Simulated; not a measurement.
# Changed inputs in constrained RPA: NiI2 (1T sheet), part 2 of 2

What does U in NiI2 (1T sheet) depend on besides the window?

Constrained RPA on PBE, plane waves, PAW.

So far. Step 3 (Changed: 3×3×1 mesh): On the Ni eg shell, screening brings the on-site interaction from 11.5 eV down to U = 2.22 eV. Step 4 (Changed: accuracy low): On the Ni eg shell, screening brings the on-site interaction from 11.6 eV down to U = 2.24 eV.

**6. Changed: more bands than orbitals**

The input, input.yaml:

```yaml
crystal:
  lattice:
    - [0.0, 2.72826226, 2.72826226]
    - [2.72826226, -2.72826226, 0.0]
    - [17.69777555, 17.69777555, -17.69777555]
  atoms:
    - { symbol: Ni, position: [0.0, 0.0, 0.3168766563] }
    - { symbol: I, position: [0.3333333333, 0.6666666667, 0.3661364787] }
    - { symbol: I, position: [0.6666666667, 0.3333333333, 0.2676168338] }
  periodic: [true, true, false]
kpoints:
  mp_grid: { grid: [6, 6, 1] }
hamiltonian:
  xc: pbe
scf:
  occupations: { method: gaussian, width: 0.08 }
  n_extra_bands: 19
  max_iter: 150
  lower_state_search: "off"
output:
  crpa:
    kmesh: [6, 6, 1]
    target_bands: [v1, c2]
    projections: [{ species: Ni, l: d, shell: 3, orbitals: [dz2, dx2-y2] }]
```

Run with:

```sh
$ dft run input.yaml --threads 8 --pin off --max-ram 14745MiB --backend cpu --events-out ev --progress --plain --runs-dir out
```

Numbers of over 12 decimals in the logs are rounded to 6 here.

The log of the run:

```text
Error: invalid value for `output.crpa.projections`: 2 orbital(s) selected but the target window spans 3 band(s); name one orbital per band of it
```

Elapsed: 0.05 s, on 8 threads of Arm Neoverse V2, shared host; peak memory 0.078 GiB.

The program refused the input before any cycle.

The program's message: “Error: invalid value for `output.crpa.projections`: 2 orbital(s) selected but the target window spans 3 band(s); name one orbital per band of it”

The fault put into this input: more bands than orbitals.

**7. Changed: strain -3%**

The cell differs from the one that the last finished run ended in (a 3.858 → 3.743 Å, b 3.858 → 3.743 Å).

input.yaml, the sections that differ from step 6:

```yaml
crystal:
  lattice:
    - [0.0, 2.6464143922, 2.6464143922]
    - [2.6464143922, -2.6464143922, 0.0]
    - [17.69777555, 17.69777555, -17.69777555]
  atoms:
    - { symbol: Ni, position: [0.0, 0.0, 0.3168766563] }
    - { symbol: I, position: [0.3333333333, 0.6666666667, 0.3661364787] }
    - { symbol: I, position: [0.6666666667, 0.3333333333, 0.2676168338] }
  periodic: [true, true, false]
output:
  crpa:
    kmesh: [6, 6, 1]
    target_bands: [v1, c1]
    projections: [{ species: Ni, l: d, shell: 3, orbitals: [dz2, dx2-y2] }]
  local_orbitals:
    kmesh: [12, 12, 1]
    orbitals: [{ species: Ni, l: d, shell: 3, orbitals: [dz2, dx2-y2] }]
    window: { bands: [v1, c1] }
    seedname: lo
# kpoints, hamiltonian, scf: as in step 6
```

The log of the run:

```text
[...]
Crystal: 3 atoms, lattice volume = 371.840 Å³
Basis set: ecut = 420 eV, 7303 PW (Γ)
Bands: 45, of which v1, the nominal top of the filled ones, is band 26 counted from 1 (25 counted from 0)
Symmetry: 12 space group operations
[...]
k-points: 7 of 36
[...]
the weakly bound empty levels are not read free of the cell's end (no_gap_told)
[...]
χ-basis size per q: N_G = 1314..1379
[...]
Site 0, 3D, 2 of 5 d orbitals (Wannier functions 1, 2; wannier90's mr 1, 4):
      screened: U = 2.2613 eV, U' = 1.7061 eV, J = 0.2776 eV
      screened, to within: U = 4.6e-3 eV, U' = 4.6e-3 eV, J = 4.9e-4 eV
      bare: V = 11.3681 eV, V' = 10.4501 eV, J = 0.4590 eV
[...]
[key lines of the parts left out:]
SCF converged after 8 iterations
Free energy (F): -20865.532823 eV
Fermi energy:    -4.690052 eV
```

Elapsed: 2.6 min, on 8 threads; peak memory 3.1 GiB; 19 min of CPU time.

Numbers from this step:

| Property | Result |
| --- | --- |
| U | 2.261 eV |
| U prime (inter-orbital) | 1.706 eV |
| J | 0.2776 eV |
| bare V | 11.37 eV |
| bare J | 0.4590 eV |
| stated bound on U | 0.004530 eV |
| U over bare V | 0.1989 |
| electrons in the window | 2.000 |
| head of the constrained inverse dielectric matrix | 0.5661 |
| least eigenvalue of the projection's overlap | 0.3353 |
| target functions | 2 |
| bands in the sums | 54 |
| r.m.s. miss of the model bands | 9.68e-4 eV |
| width of the target bands | 1.143 eV |
| weight of the projected orbitals in the window | 0.5053 |

On the Ni eg shell, screening brings the on-site interaction from 11.4 eV down to U = 2.26 eV.

**8. Changed: strain +3%**

The cell differs from the one that the last finished run ended in (a 3.743 → 3.974 Å, b 3.743 → 3.974 Å).

Edit input.yaml of step 7 so:

```diff
@@ -2,4 +2,4 @@
   lattice:
-    - [0.0, 2.6464143922, 2.6464143922]
-    - [2.6464143922, -2.6464143922, 0.0]
+    - [0.0, 2.8101101278, 2.8101101278]
+    - [2.8101101278, -2.8101101278, 0.0]
     - [17.69777555, 17.69777555, -17.69777555]
```

The log of the run:

```text
[...]
Crystal: 3 atoms, lattice volume = 419.263 Å³
Basis set: ecut = 420 eV, 8251 PW (Γ)
Bands: 45, of which v1, the nominal top of the filled ones, is band 26 counted from 1 (25 counted from 0)
Symmetry: 12 space group operations
[...]
k-points: 7 of 36
[...]
the weakly bound empty levels are not read free of the cell's end (no_gap_told)
[...]
χ-basis size per q: N_G = 1494..1530
[...]
Site 0, 3D, 2 of 5 d orbitals (Wannier functions 1, 2; wannier90's mr 1, 4):
      screened: U = 2.1924 eV, U' = 1.6257 eV, J = 0.2833 eV
      screened, to within: U = 5.2e-3 eV, U' = 5.2e-3 eV, J = 5.2e-4 eV
      bare: V = 11.7562 eV, V' = 10.7980 eV, J = 0.4791 eV
[...]
[key lines of the parts left out:]
SCF converged after 9 iterations
Free energy (F): -20865.545448 eV
Fermi energy:    -5.046029 eV
```

It took 1.8 min on 8 threads; peak memory 3.6 GiB; 14 min of CPU time.

This step gave:

```
U                                                 : 2.192 eV
U prime (inter-orbital)                           : 1.626 eV
J                                                 : 0.2833 eV
bare V                                            : 11.76 eV
bare J                                            : 0.4791 eV
stated bound on U                                 : 0.005115 eV
U over bare V                                     : 0.1865
electrons in the window                           : 2.000
head of the constrained inverse dielectric matrix : 0.5655
least eigenvalue of the projection's overlap      : 0.3939
target functions                                  : 2
bands in the sums                                 : 54
r.m.s. miss of the model bands                    : 3.54e-4 eV
width of the target bands                         : 0.7219 eV
weight of the projected orbitals in the window    : 0.5387
```

On the Ni eg shell, screening brings the on-site interaction from 11.8 eV down to U = 2.19 eV.

**9. Side by side**

Times are wall times on 8 threads of Arm Neoverse V2, shared host, good to a factor of about two.

```csv
run,bare V (eV),U (eV),J (eV),bound on U (eV),width (eV),time
target window,11.59,2.242,0.282,0.0048,0.91,2.6 min
3×3×1 mesh,11.51,2.221,0.278,0.0053,0.91,43 s
accuracy low,11.59,2.240,0.280,0.0735,0.91,1.9 min
strain -3%,11.37,2.261,0.278,0.0045,1.14,2.6 min
strain +3%,11.76,2.192,0.283,0.0051,0.72,1.8 min
```

**10. What came out**

| Item | Value |
| --- | --- |
| target window | U 2.24 eV, J 0.28 eV |
| 3×3×1 mesh | U 2.22 eV, J 0.28 eV |
| accuracy low | U 2.24 eV, J 0.28 eV |
| strain -3% | U 2.26 eV, J 0.28 eV |
| strain +3% | U 2.19 eV, J 0.28 eV |

**Reading.** 3×3×1 mesh moves U by −0.02 eV at 0.27 times the time. Accuracy low moves U by −0.002 eV (within the solver's bounds, for the mean over orbitals). Strain -3% moves U by +0.02 eV. Strain +3% moves U by −0.05 eV. The printed bound covers the solver alone, not the mesh, and no denser mesh than the base was run. The parent state is non-magnetic and the interaction static (zero frequency); U depends on the window and the orbitals, so it belongs to this model alone.

[Paths, hosts, dates, memory and timing lines, banners, echoed tables and standing remarks are left out of the program output.]

[Logs are printed without paths, hosts, clocks, repeated set-up lines and the standing remarks that a program may print on its own settings, such as how far it seeks lower states.]

[Runs of the session that timed out or met a known fault of the program may be left out.]

[Hosts, paths, dates, database ids (printed as entryN), source tags and the programs' standing remarks are cut or masked in the printed files.]
